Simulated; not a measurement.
# What other settings do to the phonons of LiMgF3 (model cell, started as cubic perovskite with Mg in the octahedra)

Aim: a phonon run on LiMgF3 (model cell, started as cubic perovskite with Mg in the octahedra) at the usual settings, then tests of other inputs against it.

Method: DFT PBEsol, scalar-relativistic, plane waves, PAW; PAW set soft_1.

The structure was built from a prototype and need not be the compound's stable phase.

### Step 1. Starting point

It takes space group Pm-3m (No. 221, cubic). The conventional cell has a = 3.873 Å, b = 3.873 Å, c = 3.873 Å, α = 90.00°, β = 90.00°, γ = 90.00°. Nearest to Li lie 12 F at 2.74 Å. Mg has 6 F at 1.94 Å nearest. F has 2 Mg at 1.94 Å nearest. Farther neighbours and most contacts between anions are not listed.

### Step 2. Zone-centre response

The cell comes from relaxations at this level that are not shown. The zone centre comes first: it holds the modes that light can see, as far as symmetry allows. The response to a homogeneous field gives the Born charges and the dielectric tensor.

File input.yaml:

```yaml
crystal:
  lattice:
    - [3.8727366541, 0.0, 0.0]
    - [0.0, 3.8727366541, 0.0]
    - [0.0, 0.0, 3.8727366541]
  atoms:
    - { symbol: Li, position: [0.0, 0.0, 0.0] }
    - { symbol: Mg, position: [0.5, 0.5, 0.5] }
    - { symbol: F, position: [0.5, 0.5, 0.0] }
    - { symbol: F, position: [0.5, 0.0, 0.5] }
    - { symbol: F, position: [0.0, 0.5, 0.5] }
kpoints:
  mp_grid: { grid: [8, 8, 8] }
hamiltonian:
  xc: pbesol
  pseudopotentials: { kind: paw, paw: { folder: soft_1 }, xc_functional: pbe }
scf:
  occupations: { method: fixed }
output:
  eigenvalues: true
phonons:
  method: dfpt
  dielectric: true
  rigid_motions: translations
```

Run with:

```console
dft run input.yaml --threads 8 --pin off --max-ram 16384MiB --backend cpu --events-out ev --progress --plain --runs-dir out
```

Numbers of over 12 decimals in the logs are rounded to 6 here.

What it wrote:

```text
Engine: dft, x86_64-unknown-linux-gnu
Pseudopotentials: kind: paw
Pseudopotential: Li, paw, valence charge 3, recommended cutoff 420 eV (normal), soft_1/Li.paw
Pseudopotential: Mg, paw, valence charge 10, recommended cutoff 420 eV (normal), soft_1/Mg.paw
Pseudopotential: F, paw, valence charge 7, recommended cutoff 420 eV (normal), soft_1/F.paw
Functional definition: PBEsol
  exchange = pbesol_x
  correlation = pbesol_c
Crystal: 5 atoms, lattice volume = 58.084 Å³
Basis set: ecut = 420 eV, 1141 PW (Γ), exchange–correlation on 54×54×54 points (8 copies of the dense FFT grid, shifted against one another)
Bands: 22, of which v1, the nominal top of the filled ones, is band 17 counted from 1 (16 counted from 0)
Symmetry: 48 space group operations
k-points: 170 of 512 (irreducible under 2 space group operations, time reversal used)
Non-local potential: Li, projectors of the file, l = 0: 3, l = 1: 2, l = 2: 1
Non-local potential: Mg, projectors of the file, l = 0: 3, l = 1: 2, l = 2: 1
Non-local potential: F, projectors of the file, l = 0: 2, l = 1: 2, l = 2: 1
PAW form: soft (Blöchl's): semilocal exchange-correlation on the pseudo side does not see the compensation charge
PAW frozen core: Mg, regenerated for the run's functional, and the local potential with it (the file was generated under x = pbe(κ = 0.804, μ = 0.219515), c = pbe(β = 0.066725))
PAW frozen core: F, regenerated for the run's functional, and the local potential with it (the file was generated under x = pbe(κ = 0.804, μ = 0.219515), c = pbe(β = 0.066725))
PAW one-centre angular grid: Li, 110 points (default); XC on 64 Gauss nodes
PAW one-centre angular grid: Mg, 110 points (default); XC on 64 Gauss nodes
PAW one-centre angular grid: F, 110 points (default); XC on 64 Gauss nodes
Initial density: superposition of atomic densities (chi_scale 0.1, normalization cell, long waves kept (reshape's long-wave potential 0.01 eV rms))
Initial wavefunctions: pseudopotential atomic-orbital guess
Functional: x = pbesol(κ = 0.804, μ = 0.123457), c = pbesol(β = 0.046)
SCF iter   1: F=—  HF=-4524.809510 eV  |F-HF|=—  |Δ(HF+E_count)|=         —  Δρ=1.02e-1  dr2=4.24e0  ethr=3.10e-3  ⟨swp⟩=4.3  Hψ=16260  notcnv=0  defer=370
preconditioner: auto → Resta (q_TF=auto, 2.495 Å⁻¹)  ε∞=3.0  [insulator: Δε(μ)=4.968 eV  Ē_g=16.673 eV  n_scr=18 (ndim 8)  ℏωp=23.9 eV  f_vac=0.000  ε∞_Penn≈3.0]
SCF iter   2: F=—  HF=-4523.712961 eV  |F-HF|=—  |Δ(HF+E_count)|=    1.10e0  Δρ=4.46e-2  dr2=1.07e0  ethr=3.10e-3  ⟨swp⟩=2.0  Hψ=8449  notcnv=0  defer=349
SCF iter   3: F=—  HF=-4523.492589 eV  |F-HF|=—  |Δ(HF+E_count)|=   2.20e-1  Δρ=1.84e-2  dr2=1.89e-1  ethr=3.10e-3  ⟨swp⟩=2.7  Hψ=6687  notcnv=0  defer=451
SCF iter   4: F=—  HF=-4523.441015 eV  |F-HF|=—  |Δ(HF+E_count)|=   5.16e-2  Δρ=3.95e-3  dr2=1.32e-2  ethr=5.57e-4  ⟨swp⟩=2.0  Hψ=6262  notcnv=0  defer=487
SCF iter   5: F=—  HF=-4523.439653 eV  |F-HF|=—  |Δ(HF+E_count)|=   1.36e-3  Δρ=1.26e-3  dr2=9.45e-4  ethr=3.88e-5  ⟨swp⟩=2.3  Hψ=6525  notcnv=0  defer=491
SCF iter   6: F=—  HF=-4523.439960 eV  |F-HF|=—  |Δ(HF+E_count)|=   3.07e-4  Δρ=2.01e-4  dr2=2.81e-5  ethr=2.78e-6  ⟨swp⟩=2.1  Hψ=5495  notcnv=0  defer=497
SCF iter   7: F=—  HF=-4523.439971 eV  |F-HF|=—  |Δ(HF+E_count)|=   1.05e-5  Δρ=5.37e-5  dr2=9.01e-7  ethr=8.26e-8  ⟨swp⟩=2.1  Hψ=6124  notcnv=0  defer=349
SCF iter   8: F=—  HF=-4523.439971 eV  |F-HF|=—  |Δ(HF+E_count)|=   7.07e-7  Δρ=7.54e-6  dr2=2.12e-8  ethr=2.65e-9  ⟨swp⟩=2.0  Hψ=6065  notcnv=0  defer=175
SCF iter   9: F=—  HF=-4523.439971 eV  |F-HF|=—  |Δ(HF+E_count)|=   2.70e-8  Δρ=1.28e-6  dr2=6.81e-10  ethr=6.25e-11  ⟨swp⟩=2.0  Hψ=6290  notcnv=0  defer=175
SCF iter  10: F=-4523.439971 eV  HF=-4523.439971 eV  |F-HF|=4.09e-11  |Δ(HF+E_count)|=  9.80e-10  Δρ=2.68e-7  dr2=2.98e-11  ethr=1.00e-12  ⟨swp⟩=12.0  Hψ=22463  notcnv=0
SCF 1 converged in 10 iterations: F = -4523.439971 eV  dr2 = 2.98e-11
  greatest PAW one-centre occupation: 1.000 electrons in one spin orbital (limit 2), on the Mg atom at site 1 (counted from 0), in its partial waves of l = 0
DFPT response loops at Γ: preconditioner auto → none (the input reference at scf.mixing.eps_inf says where Resta's filter doesn't serve); β = 0.50; Broyden in place of MSR1
SCF converged after 10 iterations
Free energy (F): -4523.439971 eV
Harris-Foulkes:  -4523.439971 eV  (|F-HF|=4.09e-11)
Internal energy: -4523.439971 eV  (E = F + TS)
E sigma→0 (E₀):  -4523.439971 eV
Fermi energy:    0.931922 eV
--- Per-component energies (eV) ---
  E_band       = -561.102485
  E_kinetic    = 682.161178
  E_local      = -3942.292029  (includes V_loc(G=0)·N_el)
  E_nonlocal   = 437.777687
  E_hartree    = 1439.295883
  E_xc         = -264.772269
  E_vxc        = -341.946104  (∫ρ·V_xc dr)
  E_paw        = -906.235057  (= ΣΔE_a)
  E_vpaw       = -275.396502  (= ΣTr[D̂ρ^β])
  E_aug_tail   = 0.001661  (compensation charges beyond the density's cutoff)
  E_ewald      = -1969.563217
  E_core_change = 0.186190  (= ΣΔE_core)
  E_smearing   = -0.000000  (= −TS)
  E_closure    = 0.000000  (closes the sum)
  Σ components = -4523.439971   (vs F -4523.439971, Δ=0.00e0)
--- Band table (eV; the first three rows and the last of 170) ---
  k-point 0: bands = [... 13 lower, 0.2346, 0.4396, 0.4396, 0.4396, 6.8136, 13.9627, 13.9627, 13.9627, ... 1 higher]
  k-point 1: bands = [... 13 lower, 0.2030, 0.2684, 0.4145, 0.4145, 7.0463, 12.9157, 13.8491, 13.8491, ... 1 higher]
  k-point 2: bands = [... 13 lower, 0.0561, 0.1274, 0.3892, 0.3892, 7.6581, 11.6717, 13.6051, 13.6051, ... 1 higher]
  k-point 169: bands = [... 13 lower, -0.2769, 0.9319, 0.9319, 0.9319, 10.7911, 12.2973, 12.2973, 12.2973, ... 1 higher]
--- Phonons (Γ-DFPT): 4 representative perturbations + reference, on 170 of 512 k-points (Σ response iterations 14) ---
  k mesh reduced under 2 symmetry operations, with k and −k counted as one. Each operation leaves every solved perturbation unchanged. A smaller set is not considered because the run solves the response to a homogeneous field
  ASR residual: 1.244e-3 → 0.000e0 eV/Å²; symmetrization residual: 1.265e-6 eV/Å²
  ASR residual per site (eV/Å²): 1.29e-4 1.24e-3 1.00e-3 1.00e-3 1.00e-3
  Γ frequencies (cm⁻¹): -228.19 -228.19 -228.19 0.00 0.00 0.00 89.72 89.72 89.72 293.86 293.86 293.86 572.16 572.16 572.16
  ε∞ (high-frequency dielectric tensor):
        1.989148     0.000000     0.000000
        0.000000     1.989148     0.000000
        0.000000     0.000000     1.989148
  softest optical mode at Γ: -228.19 cm⁻¹; the repairs (sum rule, projections) moved no ω² at Γ by more than (3.88 cm⁻¹)²
  Born effective charges Z* (e; rows j = field, columns β = displacement):
    site 0:
         1.20382    0.00000    0.00000
        -0.00000    1.20382    0.00000
         0.00000    0.00000    1.20382
    site 1:
         1.88600    0.00000    0.00000
        -0.00000    1.88600    0.00000
         0.00000    0.00000    1.88600
    site 2:
        -0.90621    0.00000    0.00000
         0.00000   -0.90621    0.00000
         0.00000    0.00000   -1.27739
    site 3:
        -0.90621    0.00000    0.00000
         0.00000   -1.27739    0.00000
         0.00000    0.00000   -0.90621
    site 4:
        -1.27739    0.00000    0.00000
         0.00000   -0.90621    0.00000
         0.00000    0.00000   -0.90621
  Z* charge neutrality: 4.700e-5 e pre-enforcement
  k-mesh period / interband length: 31.0 Å / 0.88 Å = 35.24 at k = (0.0000, 0.0000, 0.0000), direct gap 6.374 eV — 14 or more, which is no proof of convergence
  optical modes at Γ without the LO–TO term, one row a degenerate level:
      ω (cm⁻¹)  modes    IR ((D/Å)²/amu)
       -228.19      3            21.8669
         89.72      3             0.0000
        293.86      3             2.1511
        572.16      3            12.4915
  optical modes at Γ + LO–TO along q̂ = [1.0000, 0.0000, 0.0000]:
      ω (cm⁻¹)  modes    IR ((D/Å)²/amu)
       -228.19      2            14.5779
         89.72      3             0.0000
        189.86      1             2.3086
        293.86      2             1.4341
        333.54      1             1.9310
        572.16      2             8.3277
        662.58      1             7.9302
  optical modes at Γ + LO–TO along q̂ = [0.0000, 1.0000, 0.0000]:
      ω (cm⁻¹)  modes    IR ((D/Å)²/amu)
       -228.19      2            14.5779
         89.72      3             0.0000
        189.86      1             2.3086
        293.86      2             1.4341
        333.54      1             1.9310
        572.16      2             8.3277
        662.58      1             7.9302
  optical modes at Γ + LO–TO along q̂ = [0.0000, 0.0000, 1.0000]:
      ω (cm⁻¹)  modes    IR ((D/Å)²/amu)
       -228.19      2            14.5779
         89.72      3             0.0000
        189.86      1             2.3086
        293.86      2             1.4341
        333.54      1             1.9310
        572.16      2             8.3277
        662.58      1             7.9302
```

It took 11 s on 8 threads of INTEL XEON PLATINUM 8581C at 2.30GHz (Emerald Rapids), shared host; peak memory 1 GiB; 71 s of CPU time.

In the SCF lines HF is the Harris–Foulkes energy and dr2 the Hartree energy of the density residual, in eV; the loop may stop once dr2 is under the threshold and the program's other checks hold. Hψ counts applications of the Hamiltonian.

This step gave:

| Property | Result |
| --- | --- |
| gap on the k-mesh | 5.882 eV |
| volume per atom | 11.62 Å³ |
| sum-rule residual before enforcement | 0.001244 eV/Å² |
| miss of the charge sum rule | 4.70e-5 e |
| point group | m-3m |
| highest optical mode at the zone centre (no LO-TO term) | 572.2 cm⁻¹ |
| lowest optical zone-centre mode | -228.2 cm⁻¹ |
| mean high-frequency dielectric constant | 1.989 |
| largest Born charge (third of the trace) | 1.886 e |
| top of the zone-centre spectrum with the field | 662.6 cm⁻¹ |

Without the LO-TO term. Patterns of degenerate modes are one choice out of their space. Modes at Γ, with each element's share of the kinetic energy (negative means imaginary):

```csv
mode,frequency (cm⁻¹),symmetry,Li %,Mg %,F %
1,-228.2,T1u,82,0,17
2,-228.2,T1u,82,0,17
3,-228.2,T1u,82,0,17
4,0.0,acoustic,8,28,65
5,0.0,acoustic,8,28,65
6,0.0,acoustic,8,28,65
7,89.7,T2u,0,0,100
8,89.7,T2u,0,0,100
9,89.7,T2u,0,0,100
10,293.9,T1u,10,40,51
11,293.9,T1u,10,40,51
12,293.9,T1u,10,40,51
13,572.2,T1u,0,33,67
14,572.2,T1u,0,33,67
15,572.2,T1u,0,33,67
```

Displacements in mode 2 (-228.2 cm⁻¹), the largest set to 1:
```
Li1  1.00  0.00  0.00
Mg2  0.03  0.00  0.00
F3  -0.20  0.00  0.00
F4  -0.20  0.00  0.00
F5  -0.01  0.00  0.00
```

Displacements in mode 15 (572.2 cm⁻¹), the largest set to 1:
```
Li1 -0.01  0.00  0.00
Mg2 -0.62  0.00  0.00
F3  -0.10  0.00  0.00
F4  -0.10  0.00  0.00
F5   1.00  0.00  0.00
```

Before it was imposed, the acoustic sum rule was missed by 0.0012 eV/Å² and the charge sum rule by 4.7e-5 e. Small misses are needed for a sound result but don't prove that mesh and cutoff are converged. The lowest optical mode is imaginary, 228.2i cm⁻¹, so the energy falls along it.

### Step 3. The dispersion

Stability and thermal properties need the whole zone. Linear response on a 4×4×4 q mesh gives force constants as far as a supercell of that size would, and the tensors from the zone-centre run are typed in so that the long-range dipole term is interpolated apart.

input.yaml, the sections that differ from step 2:

```yaml
phonons:
  method: dfpt
  qmesh: [4, 4, 4]
  temperatures: { t_max: 1000, t_step: 50 }
  qpath:
    path:
      - [[0.0, 0.0, 0.0], [0.0, 0.5, 0.0], [0.5, 0.5, 0.0], [0.0, 0.0, 0.0], [0.5, 0.5, 0.5], [0.0, 0.5, 0.0]]
      - [[0.5, 0.5, 0.5], [0.5, 0.5, 0.0]]
    npoints: 10
  non_analytic_term:
    high_frequency_dielectric_tensor: [[1.9891, 0.0, 0.0], [0.0, 1.9891, 0.0], [0.0, 0.0, 1.9891]]
    born_effective_charges:
      - { species: Li, tensor: [[1.2038, 0.0, 0.0], [0.0, 1.2038, 0.0], [0.0, 0.0, 1.2038]] }
      - { species: Mg, tensor: [[1.886, 0.0, 0.0], [0.0, 1.886, 0.0], [0.0, 0.0, 1.886]] }
      - { species: F, tensor: [[-0.9062, 0.0, 0.0], [0.0, -0.9062, 0.0], [0.0, 0.0, -1.2774]] }
      - { species: F, tensor: [[-0.9062, 0.0, 0.0], [0.0, -1.2774, 0.0], [0.0, 0.0, -0.9062]] }
      - { species: F, tensor: [[-1.2774, 0.0, 0.0], [0.0, -0.9062, 0.0], [0.0, 0.0, -0.9062]] }
    source: "zone-centre run at this cell"
# crystal, kpoints, hamiltonian, scf, output: as in step 2
```

What it wrote:

```text
[...]
Crystal: 5 atoms, lattice volume = 58.084 Å³
Basis set: ecut = 420 eV, 1141 PW (Γ), exchange–correlation on 54×54×54 points (8 copies of the dense FFT grid, shifted against one another)
Bands: 22, of which v1, the nominal top of the filled ones, is band 17 counted from 1 (16 counted from 0)
Symmetry: 48 space group operations
k-points: 35 of 512
[...]
SCF iter   1: F=—  HF=-4524.809570 eV  |F-HF|=—  |Δ(HF+E_count)|=         —  Δρ=1.02e-1  dr2=4.24e0  ethr=3.10e-3  ⟨swp⟩=4.4  Hψ=3356  notcnv=0  defer=71
[...]
SCF iter  11: F=-4523.439971 eV  HF=-4523.439971 eV  |F-HF|=2.73e-12  |Δ(HF+E_count)|=  5.00e-11  Δρ=4.95e-8  dr2=1.00e-12  ethr=1.00e-12  ⟨swp⟩=11.0  Hψ=4113  notcnv=0
SCF 1 converged in 11 iterations: F = -4523.439971 eV  dr2 = 1.00e-12
[...]
NSCF: frozen V_eff on 35 k-points
[...]
DFPT response loops at q = (0, 0, 0) (fractional): preconditioner auto → none (the input reference at scf.mixing.eps_inf says where Resta's filter doesn't serve); β = 0.50; Broyden in place of MSR1
[...]
SCF converged after 11 iterations
Free energy (F): -4523.439971 eV
[...]
Internal energy: -4523.439971 eV  (E = F + TS)
E sigma→0 (E₀):  -4523.439971 eV
Fermi energy:    0.931924 eV
[...]
--- Band table (eV; the first three rows and the last of 35) ---
  k-point 0: bands = [... 13 lower, 0.2347, 0.4396, 0.4396, 0.4396, 6.8136, 13.9627, 13.9627, 13.9627, ... 1 higher]
  k-point 1: bands = [... 13 lower, 0.2030, 0.2684, 0.4145, 0.4145, 7.0463, 12.9157, 13.8491, 13.8491, ... 1 higher]
  k-point 2: bands = [... 13 lower, 0.0561, 0.1275, 0.3892, 0.3892, 7.6581, 11.6717, 13.6051, 13.6051, ... 1 higher]
  k-point 34: bands = [... 13 lower, -0.2769, 0.9319, 0.9319, 0.9319, 10.7911, 12.2973, 12.2973, 12.2973, ... 1 higher]
--- Phonons (Γ-DFPT): 4 representative perturbations + reference (Σ response iterations 14) ---
  ASR residual: 1.278e-3 → 0.000e0 eV/Å²; symmetrization residual: 1.417e-6 eV/Å²
  ASR residual per site (eV/Å²): 9.28e-5 1.28e-3 8.94e-4 8.94e-4 8.94e-4
[...]
--- Phonons (arbitrary-q DFPT): 10 irreducible q on the 4×4×4 mesh ---
  q = [0.0000, 0.0000, 0.0000] (star 1, of the zone-centre solve; hermiticity 1.79e-7, symmetrization 4.79e-13): -228.19 -228.19 -228.19 -0.00 0.00 0.00 89.72 89.72 89.72 293.86 293.86 293.86 572.16 572.16 572.16
  q = [0.0000, 0.0000, 0.2500] (star 6, 9 solved perturbations in 1560 linear systems a pass and spin channel, the states on 200 of 512 k-point pairs; hermiticity 1.53e-7, symmetrization 5.06e-13): -220.25 -220.25 38.30 38.30 101.14 123.38 123.38 146.49 223.57 276.84 276.84 374.00 571.31 571.31 622.89
[...]
q = [0.0000, 0.2500, -0.5000] (star 12, 15 solved perturbations on 200 of 512 k-point pairs; hermiticity 1.28e-7, symmetrization 3.67e-14): -209.13 -199.03 -135.83 -104.19 89.47 159.92 180.39 204.52 235.31 249.63 367.93 479.88 480.59 569.63 585.63
[...]
sum rule: each row above includes the acoustic sum rule's correction from the zone centre's row sums; it moved no ω² by more than (3.78 cm⁻¹)²
  mesh force constants: q→R imaginary residual 7.04e-19; ASR residual 1.278e-3 → 0.000e0 eV/Å²; symmetrization residual 7.105e-15 eV/Å²
  interpolated dispersion: 63 rows × 15 modes
  density of states and harmonic sums: on the 16×16×16 q-mesh, interpolated from the force constants of a 4×4×4 supercell (with the dipole–dipole term of supplied tensors)
  largest difference from the sums on the solved wave vectors: F 1.38e-1 eV, S 1.85e-4 and C_V 4.81e-5 eV/K
  zero-point energy: 0.219579 eV/cell   skipped modes (ω ≤ 0): 678, of them read as no rigid motion or as one in doubt: 675 (4.132e0 modes/cell left out, lowest -228.19 cm⁻¹)   left out of the sums: 2.76e-1 of the cell's modes: C_V's classical limit lies that fraction below 3 k_B per atom; for a crystal, a wire or a layer, F and S can be off by more, and a phonons.interpolated_qmesh denser along its periods is the remedy for the sampling
```

It took 2.1 min on 8 threads; peak memory 1.7 GiB; 15 min of CPU time.

Numbers from this step:

- sum-rule residual before enforcement: 0.001278 eV/Å²
- lowest frequency on the path: -228.2 cm⁻¹
- highest frequency on the path or at a solved wavevector: 662.6 cm⁻¹
- lowest mode on the q mesh (acoustic modes at Γ apart): -228.2 cm⁻¹

Frequencies (cm⁻¹) solved at each irreducible wavevector; negative means imaginary. Frequencies by wavevector, by row:

```csv
q in reciprocal lattice units,star,mode 1,mode 2,mode 3,mode 4,mode 13,mode 14,mode 15
0 0 0,1,-228.2,-228.2,-228.2,0,572.2,572.2,572.2
0 0 0.25,6,-220.2,-220.2,38.3,38.3,571.3,571.3,622.9
0 0 -0.5,3,-211.6,-211.6,-4.8,-4.8,534.4,570.5,570.5
0 0.25 0.25,12,-216.9,-210.5,-77.3,-71.6,528.3,570.5,625.5
0 0.25 -0.5,12,-209.1,-199,-135.8,-104.2,480.6,569.6,585.6
0 -0.5 -0.5,3,-203.1,-203.1,-182.8,-161.7,479,546.1,568.8
0.25 0.25 0.25,8,-215.1,-215.1,-93.1,-85.2,527.4,527.4,627.5
0.25 0.25 -0.5,12,-213.1,-196.6,-170.4,-122.5,469.6,526.4,601.1
0.25 -0.5 -0.5,6,-206.6,-206.6,-200,-162,458.8,497.5,583.3
-0.5 -0.5 -0.5,1,-214,-214,-214,-162.4,436.8,436.8,569.8
```

Symmetry leaves 10 wavevectors to solve. The lowest mode among them, the acoustic zeros apart, lies at Γ and is imaginary, 228.2i cm⁻¹, so the energy falls along it.

(Continued in part 2 of 2.)

[Logs are printed without paths, hosts, clocks, repeated set-up lines and the standing remarks that a program may print on its own settings, such as how far it seeks lower states.]

[Hosts, paths, dates, database ids (printed as entryN), source tags and the programs' standing remarks are cut or masked in the printed files.]
